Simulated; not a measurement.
## Mo(110) / 5.5 Å vacuum / Ta(110): current against voltage

Aim: the current through Mo(110) / 5.5 Å vacuum / Ta(110) against voltage, with the density solved under bias.

Program: an electronic-structure code. Level of theory: plane-wave DFT, PBEsol, PAW files; density and current solved under bias between two reservoirs (Landauer), atoms on ideal sites. Results are calculated unless marked as measured.

## Step 1: The structure

The cell holds 21 atoms: 11 Mo and 10 Ta. Its edges and angles: a = 2.725 Å, b = 2.725 Å, c = 64.899 Å, α = 90.0°, β = 90.0°, γ = 109.5°. It derives from Mo and Ta. Regions: left lead, 11 atoms (11 Mo); right lead, 10 atoms (10 Ta). Vacuum lies along c.

## Step 2: Current against voltage

The density is solved on a 8×8 mesh with one point along the slab's normal, since vacuum closes the cell; the transmission takes a finer 16×16 mesh, because tunnelling weighs small parts of the zone. The current is taken at 300 K, and the energy step of 0.036 eV resolves that Fermi function; the density is filled with the wider smearing of 0.1 eV, which the coarser mesh needs. The outer part of each lead acts as a reservoir. Both signs of the bias are run because the two electrodes differ.

input.yaml reads:

```yaml
crystal:
  lattice:
    - [1.5735, -2.2252650404, 0.0]
    - [1.5735, 2.2252650404, 0.0]
    - [0.0, 0.0, 64.899195438]
  atoms:
    - { symbol: Mo, position: [0.0, 0.0, 0.1078595806] }
    - { symbol: Mo, position: [0.5, 0.5, 0.1421476026] }
    - { symbol: Mo, position: [0.0, 0.0, 0.1764356246] }
    - { symbol: Mo, position: [0.5, 0.5, 0.2107236466] }
    - { symbol: Mo, position: [0.0, 0.0, 0.2450116685] }
    - { symbol: Mo, position: [0.5, 0.5, 0.2792996905] }
    - { symbol: Mo, position: [0.0, 0.0, 0.3135877125] }
    - { symbol: Mo, position: [0.5, 0.5, 0.3478757345] }
    - { symbol: Mo, position: [0.0, 0.0, 0.3821637565] }
    - { symbol: Mo, position: [0.5, 0.5, 0.4164517785] }
    - { symbol: Mo, position: [0.0, 0.0, 0.4507398005] }
    - { symbol: Ta, position: [0.0, 0.0, 0.5354866138] }
    - { symbol: Ta, position: [0.5, 0.5, 0.5751148144] }
    - { symbol: Ta, position: [0.0, 0.0, 0.6147430151] }
    - { symbol: Ta, position: [0.5, 0.5, 0.6543712157] }
    - { symbol: Ta, position: [0.0, 0.0, 0.6939994163] }
    - { symbol: Ta, position: [0.5, 0.5, 0.7336276169] }
    - { symbol: Ta, position: [0.0, 0.0, 0.7732558175] }
    - { symbol: Ta, position: [0.5, 0.5, 0.8128840182] }
    - { symbol: Ta, position: [0.0, 0.0, 0.8525122188] }
    - { symbol: Ta, position: [0.5, 0.5, 0.8921404194] }
kpoints:
  mp_grid: { grid: [8, 8, 1] }
hamiltonian:
  xc: pbesol
scf:
  occupations: { method: fermi_dirac, width: 0.1 }
  max_iter: 80
output:
  current_voltage:
    leads: [[4, 6], [15, 17]]
    bias: [0.8, -0.8, 1.6, -1.6]
    kmesh: [16, 16]
    de: 0.036
    electrode_ends: [10, 11]
  write_potential: true
  write_density: true
  volumetric_format: npy
  elf: true
```

Command:

```bash
$ dft run input.yaml --threads 4 --pin off --max-ram 15360MiB --backend cpu --events-out ev --progress --plain --runs-dir out
```

Numbers of over 12 decimals in the logs are rounded to 6 here.

Output:

```text
Engine: dft, aarch64-unknown-linux-gnu
Pseudopotentials: kind: paw
Pseudopotential: Mo, paw, valence charge 14, recommended cutoff 420 eV (normal), Mo.paw
Pseudopotential: Ta, paw, valence charge 13, recommended cutoff 420 eV (normal), Ta.paw
Functional definition: PBEsol
  exchange = pbesol_x
  correlation = pbesol_c
Crystal: 21 atoms, lattice volume = 454.483 Å³
Basis set: ecut = 420 eV, 9051 PW (Γ)
Bands: 171, of which v1, the nominal top of the filled ones, is band 142 counted from 1 (141 counted from 0)
Symmetry: 4 space group operations
Space group: Cmm2 (ITA 35), of the structure as read, at distance tolerance 7.7e-5 Å
k-points: 21 of 64
Non-local potential: Mo, projectors of the file, l = 0: 3, l = 1: 2, l = 2: 2, l = 3: 1
Non-local potential: Ta, projectors of the file, l = 0: 3, l = 1: 2, l = 2: 2, l = 3: 1
PAW form: soft (Blöchl's): semilocal exchange-correlation on the pseudo side does not see the compensation charge
PAW frozen core: Mo, regenerated for the run's functional, and the local potential with it (the file was generated under x = pbe(κ = 0.804, μ = 0.219515), c = pbe(β = 0.066725))
PAW frozen core: Ta, regenerated for the run's functional, and the local potential with it (the file was generated under x = pbe(κ = 0.804, μ = 0.219515), c = pbe(β = 0.066725))
PAW one-centre angular grid: Mo, 590 points (default); XC on 64 Gauss nodes
PAW one-centre angular grid: Ta, 590 points (default); XC on 64 Gauss nodes
Initial density: superposition of atomic densities (neutral atoms: chi_scale 0, normalization atom), corrected by the library's trained network
Initial wavefunctions: pseudopotential atomic-orbital guess
Functional: x = pbesol(κ = 0.804, μ = 0.123457), c = pbesol(β = 0.046)
SCF iter   1: F=—  HF=-151931.697568 eV  |F-HF|=—  |Δ(HF+E_count)|=         —  Δρ=1.24e-2  dr2=1.93e2  ethr=1.77e-3  ⟨swp⟩=8.1  Hψ=16168  notcnv=0  defer=4
preconditioner: auto → LDOS  [metal: Δε(μ)=0.019 eV  Ē_g=4.087 eV  σ=0.100 eV  W_gap=0.05  n_scr=104 (ndim 8)  ℏωp=18.8 eV  f_vac=0.191  D(μ)=16.30/eV (n_scr^D=112)  β→1.0]
SCF iter   2: F=—  HF=-151931.380843 eV  |F-HF|=—  |Δ(HF+E_count)|=   3.17e-1  Δρ=4.97e-3  dr2=1.29e1  ethr=1.77e-3  ⟨swp⟩=1.9  Hψ=4355  notcnv=0  defer=4
SCF iter   3: F=—  HF=-151931.347941 eV  |F-HF|=—  |Δ(HF+E_count)|=   3.29e-2  Δρ=7.65e-4  dr2=5.71e-1  ethr=1.77e-3  ⟨swp⟩=1.1  Hψ=3586  notcnv=0  defer=4
SCF iter   4: F=—  HF=-151931.346487 eV  |F-HF|=—  |Δ(HF+E_count)|=   1.45e-3  Δρ=2.10e-4  dr2=8.71e-4  ethr=2.01e-4  ⟨swp⟩=1.4  Hψ=3690  notcnv=0  defer=5
SCF iter   5: F=—  HF=-151931.345161 eV  |F-HF|=—  |Δ(HF+E_count)|=   1.33e-3  Δρ=5.00e-5  dr2=3.93e-4  ethr=3.07e-7  ⟨swp⟩=2.9  Hψ=5576  notcnv=0  defer=5
SCF iter   6: F=—  HF=-151931.345164 eV  |F-HF|=—  |Δ(HF+E_count)|=   3.01e-6  Δρ=2.78e-5  dr2=2.27e-5  ethr=1.38e-7  ⟨swp⟩=1.3  Hψ=3610  notcnv=0  defer=5
SCF iter   7: F=—  HF=-151931.345473 eV  |F-HF|=—  |Δ(HF+E_count)|=   3.09e-4  Δρ=1.04e-5  dr2=1.23e-5  ethr=8.01e-9  ⟨swp⟩=2.4  Hψ=4831  notcnv=0  defer=5
SCF iter   8: F=—  HF=-151931.345473 eV  |F-HF|=—  |Δ(HF+E_count)|=   2.88e-8  Δρ=3.82e-6  dr2=5.81e-7  ethr=4.33e-9  ⟨swp⟩=1.3  Hψ=3668  notcnv=0  defer=5
SCF iter   9: F=—  HF=-151931.345473 eV  |F-HF|=—  |Δ(HF+E_count)|=   6.96e-9  Δρ=1.21e-6  dr2=2.05e-7  ethr=3.52e-11  ⟨swp⟩=14.9  Hψ=11608  notcnv=0
SCF iter  10: F=-151931.345473 eV  HF=-151931.345473 eV  |F-HF|=2.76e-9  |Δ(HF+E_count)|=   1.63e-9  Δρ=3.69e-7  dr2=3.92e-9  ethr=3.52e-11  ⟨swp⟩=2.0  Hψ=5769  notcnv=0
SCF 1 converged in 10 iterations: F = -151931.345473 eV  dr2 = 3.92e-9
  greatest PAW one-centre occupation: 1.000 electrons in one spin orbital (limit 2), on the Ta atom at site 17 (counted from 0), in its partial waves of l = 0
bias +0 V, iteration  1: dr2 2.42e-1 eV, mean Fermi level 14.2429 eV
bias +0 V, iteration  2: dr2 1.43e-3 eV, mean Fermi level 14.2433 eV
bias +0 V, iteration  3: dr2 3.24e-4 eV, mean Fermi level 14.2435 eV
bias +0 V, iteration  4: dr2 4.87e-5 eV, mean Fermi level 14.2437 eV
bias +0 V, iteration  5: dr2 6.69e-6 eV, mean Fermi level 14.2439 eV
bias +0 V, iteration  6: dr2 4.73e-7 eV, mean Fermi level 14.2440 eV
bias +0 V, iteration  7: dr2 2.06e-8 eV, mean Fermi level 14.2440 eV
bias +0.8 V, iteration  1: dr2 1.62e3 eV, mean Fermi level 14.3088 eV
bias +0.8 V, iteration  2: dr2 1.08e2 eV, mean Fermi level 14.2635 eV
bias +0.8 V, iteration  3: dr2 1.90e0 eV, mean Fermi level 14.2482 eV
bias +0.8 V, iteration  4: dr2 9.69e-2 eV, mean Fermi level 14.2451 eV
bias +0.8 V, iteration  5: dr2 1.10e-3 eV, mean Fermi level 14.2454 eV
bias +0.8 V, iteration  6: dr2 1.36e-4 eV, mean Fermi level 14.2456 eV
bias +0.8 V, iteration  7: dr2 4.86e-5 eV, mean Fermi level 14.2455 eV
bias +0.8 V, iteration  8: dr2 2.32e-5 eV, mean Fermi level 14.2456 eV
bias +0.8 V, iteration  9: dr2 1.63e-6 eV, mean Fermi level 14.2456 eV
bias +0.8 V, iteration 10: dr2 6.18e-8 eV, mean Fermi level 14.2456 eV
bias -0.8 V, iteration  1: dr2 2.04e0 eV, mean Fermi level 14.2409 eV
bias -0.8 V, iteration  2: dr2 2.19e-1 eV, mean Fermi level 14.2413 eV
bias -0.8 V, iteration  3: dr2 2.72e-2 eV, mean Fermi level 14.2411 eV
bias -0.8 V, iteration  4: dr2 8.20e-4 eV, mean Fermi level 14.2412 eV
bias -0.8 V, iteration  5: dr2 2.93e-5 eV, mean Fermi level 14.2410 eV
bias -0.8 V, iteration  6: dr2 5.62e-6 eV, mean Fermi level 14.2410 eV
bias -0.8 V, iteration  7: dr2 9.64e-7 eV, mean Fermi level 14.2410 eV
bias -0.8 V, iteration  8: dr2 1.29e-7 eV, mean Fermi level 14.2410 eV
bias -0.8 V, iteration  9: dr2 1.59e-8 eV, mean Fermi level 14.2410 eV
bias +1.6 V, iteration  1: dr2 9.66e0 eV, mean Fermi level 14.2486 eV
bias +1.6 V, iteration  2: dr2 3.42e-1 eV, mean Fermi level 14.2452 eV
bias +1.6 V, iteration  3: dr2 7.77e-2 eV, mean Fermi level 14.2503 eV
bias +1.6 V, iteration  4: dr2 2.83e-2 eV, mean Fermi level 14.2505 eV
bias +1.6 V, iteration  5: dr2 4.10e-4 eV, mean Fermi level 14.2504 eV
bias +1.6 V, iteration  6: dr2 9.21e-4 eV, mean Fermi level 14.2500 eV
bias +1.6 V, iteration  7: dr2 6.62e-5 eV, mean Fermi level 14.2501 eV
bias +1.6 V, iteration  8: dr2 4.85e-6 eV, mean Fermi level 14.2502 eV
bias +1.6 V, iteration  9: dr2 2.15e-7 eV, mean Fermi level 14.2502 eV
bias +1.6 V, iteration 10: dr2 1.55e-7 eV, mean Fermi level 14.2501 eV
bias +1.6 V, iteration 11: dr2 1.26e-8 eV, mean Fermi level 14.2502 eV
bias -1.6 V, iteration  1: dr2 9.92e0 eV, mean Fermi level 14.2332 eV
bias -1.6 V, iteration  2: dr2 2.12e0 eV, mean Fermi level 14.2353 eV
bias -1.6 V, iteration  3: dr2 2.25e-1 eV, mean Fermi level 14.2369 eV
bias -1.6 V, iteration  4: dr2 1.24e-2 eV, mean Fermi level 14.2381 eV
bias -1.6 V, iteration  5: dr2 1.31e-3 eV, mean Fermi level 14.2381 eV
bias -1.6 V, iteration  6: dr2 2.48e-3 eV, mean Fermi level 14.2362 eV
bias -1.6 V, iteration  7: dr2 6.86e-5 eV, mean Fermi level 14.2368 eV
bias -1.6 V, iteration  8: dr2 2.93e-5 eV, mean Fermi level 14.2371 eV
bias -1.6 V, iteration  9: dr2 1.98e-6 eV, mean Fermi level 14.2370 eV
bias -1.6 V, iteration 10: dr2 7.09e-7 eV, mean Fermi level 14.2369 eV
bias -1.6 V, iteration 11: dr2 6.59e-8 eV, mean Fermi level 14.2369 eV
transmission: 325 of 3212 steps passed
transmission: 643 of 3212 steps passed
[...]
transmission: 3212 of 3212 steps passed
WARN: The output density's exchange-correlation potential varies sharply where the density is thin. Do not read a vacuum level from v_tot or v_xc, or from such a field of the output density. On a cell that repeats whose density bears no net charge and no dipole along the vacuum's axis use v_es (v_loc + v_h of the components); under efield.dipole_correction with no amplitude use v_es + v_field, which holds any externa [...]
SCF converged after 10 iterations
Free energy (F): -151931.345473 eV
Harris-Foulkes:  -151931.345473 eV  (|F-HF|=2.76e-9)
Internal energy: -151930.680413 eV  (E = F + TS)
E sigma→0 (E₀):  -151931.012943 eV
Entropy (-TS):   -0.665059 eV (-31.669 meV/atom)
Fermi energy:    14.239863 eV
--- Per-component energies (eV) ---
  E_band       = -3254.699987
  E_kinetic    = 8502.827726
  E_local      = -347059.940397  (includes V_loc(G=0)·N_el)
  E_nonlocal   = 1771.389378
  E_hartree    = 170410.709818
  E_xc         = -4168.606266
  E_vxc        = -4541.234174  (∫ρ·V_xc dr)
  E_paw        = -117308.177530  (= ΣΔE_a)
  E_vpaw       = -2749.139600  (= ΣTr[D̂ρ^β])
  E_aug_tail   = 0.001867  (compensation charges beyond the density's cutoff)
  E_ewald      = 135916.676232
  E_core_change = 4.438757  (= ΣΔE_core)
  E_smearing   = -0.665059  (= −TS)
  E_closure    = -0.000000  (closes the sum)
  Σ components = -151931.345473   (vs F -151931.345473, Δ=0.00e0)
--- Band table (eV; the first three rows and the last of 21) ---
  k-point 0: bands = [... 138 lower, 13.6728, 13.6814, 13.7087, 13.8039, 13.8536, 13.9699, 14.0095, 14.1086, ... 25 higher]
  k-point 1: bands = [... 138 lower, 13.6457, 13.7006, 13.7065, 13.7741, 13.8247, 13.8356, 13.9706, 14.0422, ... 25 higher]
  k-point 2: bands = [... 138 lower, 13.5493, 13.6132, 13.6462, 13.7045, 13.8263, 13.9620, 14.1067, 14.2498, ... 25 higher]
  k-point 20: bands = [... 138 lower, 15.2650, 15.2970, 15.3798, 15.5046, 15.5090, 15.6977, 15.7981, 15.8550, ... 25 higher]
--- Current–voltage curve ---
  leads      : [4, 6] from 7.00 to 29.25 and [15, 17] from 34.75 to 57.90 Å, reservoirs outside 21.16 and 43.17
  electrodes : end at 29.25 and 34.75 Å
  density    : 257 bands, filled at a thermal energy of 1.000e-1 eV; current at 300 K
  bias (V)   current (A)   every other point   every other energy   edges, levels   drop (V)   electrons moved   misfit (meV)   iterations
        +0      0.0000e0            0.0000e0             0.0000e0        0.0000e0     +0.000            0.00e0           77.0   7
      +0.8     2.2963e-6           2.3144e-6            2.2786e-6       9.0431e-8     +0.770           6.47e-3           86.7   10
      -0.8    -8.3562e-6          -7.5664e-6           -8.3283e-6       1.9254e-7     -0.718          -4.14e-3           70.5   9
      +1.6     3.8163e-6           3.2185e-6            3.8232e-6       5.6066e-8     +1.549           1.85e-2           96.7   11
      -1.6    -1.3376e-5          -1.2296e-5           -1.3371e-5       2.8198e-7     -1.450          -1.27e-2           91.8   11
  At 0 V the conductance is 8.5218e-6 S, 1.2169e14 S/m².
```

Wall time 42 min (4 threads of Arm Neoverse V1, shared host); peak memory 4.3 GiB.

The column dr2 measures how far the density is from self-consistency, as an energy; F and HF (Harris–Foulkes) agree once it is small.

This step gave:

```yaml
free_energy: -151931.3455 eV
energy_at_zero_smearing: -151931.0129 eV
fermi_energy: 14.24 eV
conductance_at_0_v: 1.22e14 S/m²
conductance_at_0_v_per_cell: 0.1100 G₀
current_at_0p8_v: 2.30e-6 A
voltage_drop_at_0p8_v: 0.7702 V
current_at_minus_0p8_v: -8.36e-6 A
voltage_drop_at_minus_0p8_v: -0.7183 V
current_at_1p6_v: 3.82e-6 A
voltage_drop_at_1p6_v: 1.549 V
current_at_minus_1p6_v: -1.34e-5 A
voltage_drop_at_minus_1p6_v: -1.450 V
cell_area: 7.003 Å²
i_v_at_the_lowest_positive_bias_per_cell: 0.03705 G₀
```

Cell area 7.003 Å². Table of current through one cell, I by bias:

```csv
bias (V),"current through one cell, I (μA)"
-1.60,-13.4
-0.80,-8.36
0.00,0
0.80,2.30
1.60,3.82
```

Curves for up to five of the biases; the window between the two Fermi levels is ±V/2. The transmission per spin, zone mean by energy, zero at the mean Fermi level; read off at these points:

```csv
energy (eV),0 V,0.8 V,-0.8 V,1.6 V,-1.6 V
-1.00,-,-,-,0.0898,0.00697
-0.90,-,-,-,0.101,0.0227
-0.83,-,-,-,0.112,0.0312
-0.80,-,-,-,0.108,0.0382
-0.70,-,-,-,0.0852,0.0561
-0.60,-,0.0922,0.0947,0.0790,0.0637
-0.50,-,0.0691,0.117,0.0661,0.0630
-0.40,-,0.0630,0.149,0.0322,0.0806
-0.36,-,0.0609,0.166,0.0331,0.0880
-0.30,-,0.0457,0.153,0.0204,0.104
-0.25,0.0987,0.0563,0.147,0.0170,0.128
-0.20,0.103,0.0483,0.143,0.0134,0.123
-0.10,0.130,0.0362,0.149,0.00943,0.146
0.00,0.107,0.0278,0.144,0.00436,0.160
0.10,0.0946,0.0191,0.148,0.00247,0.162
0.20,0.0830,0.0267,0.113,0.00458,0.138
0.29,-,0.0392,0.116,0.0114,0.160
0.30,-,0.0361,0.112,0.0103,0.151
0.40,-,0.0276,0.0936,0.00696,0.126
0.50,-,0.0142,0.0636,0.0124,0.117
0.60,-,0.0150,0.0605,0.0315,0.0966
0.70,-,-,-,0.0401,0.0871
0.80,-,-,-,0.0426,0.0892
0.90,-,-,-,0.0359,0.0644
1.00,-,-,-,0.0307,0.0336
```

Table of open channels of the leads at 0 V, zone mean by energy, zero at the Fermi level:

```csv
energy (eV),channels left,channels right
-0.288,1.01,1.43
-0.252,0.961,1.38
-0.216,0.977,1.37
-0.180,1.04,1.38
-0.144,1.02,1.34
-0.108,1.12,1.29
-0.072,1.12,1.31
-0.036,1.09,1.24
0.000,1.10,1.30
0.036,1.09,1.21
0.072,1.07,1.21
0.108,1.10,1.18
0.144,1.07,1.18
0.180,1.12,1.16
0.216,1.19,1.15
0.252,1.19,1.12
0.288,1.26,1.05
```

Hartree potential energy less that at 0 V, planar mean against z:

```csv
z (Å),0.8 V (eV),-0.8 V (eV),1.6 V (eV),-1.6 V (eV)
0,-0.00699,0.00438,-0.0113,0.00951
5,0.384,-0.385,0.771,-0.772
10,0.402,-0.402,0.807,-0.806
15,0.397,-0.388,0.799,-0.784
20,0.388,-0.367,0.781,-0.737
25,0.375,-0.351,0.771,-0.688
30,0.370,-0.327,0.781,-0.676
35,-0.326,0.317,-0.684,0.621
40,-0.379,0.362,-0.763,0.718
45,-0.387,0.367,-0.775,0.739
50,-0.397,0.392,-0.792,0.785
55,-0.399,0.397,-0.794,0.793
60,-0.387,0.386,-0.774,0.772
```

Electrostatic potential energy in the ca plane at fractional y = 0.000, with atoms of Mo and Ta within 0.2 Å of it. With pseudopotentials it is smooth inside the atoms' cores, unlike the true potential.

Ten even steps from '0' (-64 eV) to '9' (19 eV), each cell a mean:
```
51004899999862003799999999873003799999999741
74346899999975336899999999986446899999999864
87778999999998778999999999998778999999999987
99899999899999889999999999999889999988999998
98889999999998888999999999998888999988999988
85457999999986457899999999986557899999999875
62025899999973114799999999974224799999999752
40003899999861002799999999863003699999999730
```
Columns run along c (16.0 Å, from fractional 0.37 to 0.62 of the cell; values clipped at the 3rd and 97th percentile), rows up along a (2.7 Å). Atoms in or near the plane, at fractional coordinates: Mo at (0.38, 0.00), Mo at (0.45, 0.00), Ta at (0.54, 0.00), Ta at (0.61, 0.00).

(Continued in part 2 of 2.)

[Logs are printed without paths, hosts, clocks, repeated set-up lines and the standing remarks that a program may print on its own settings, such as how far it seeks lower states.]

[Hosts, paths, dates, database ids (printed as entryN), source tags and the programs' standing remarks are cut or masked in the printed files.]
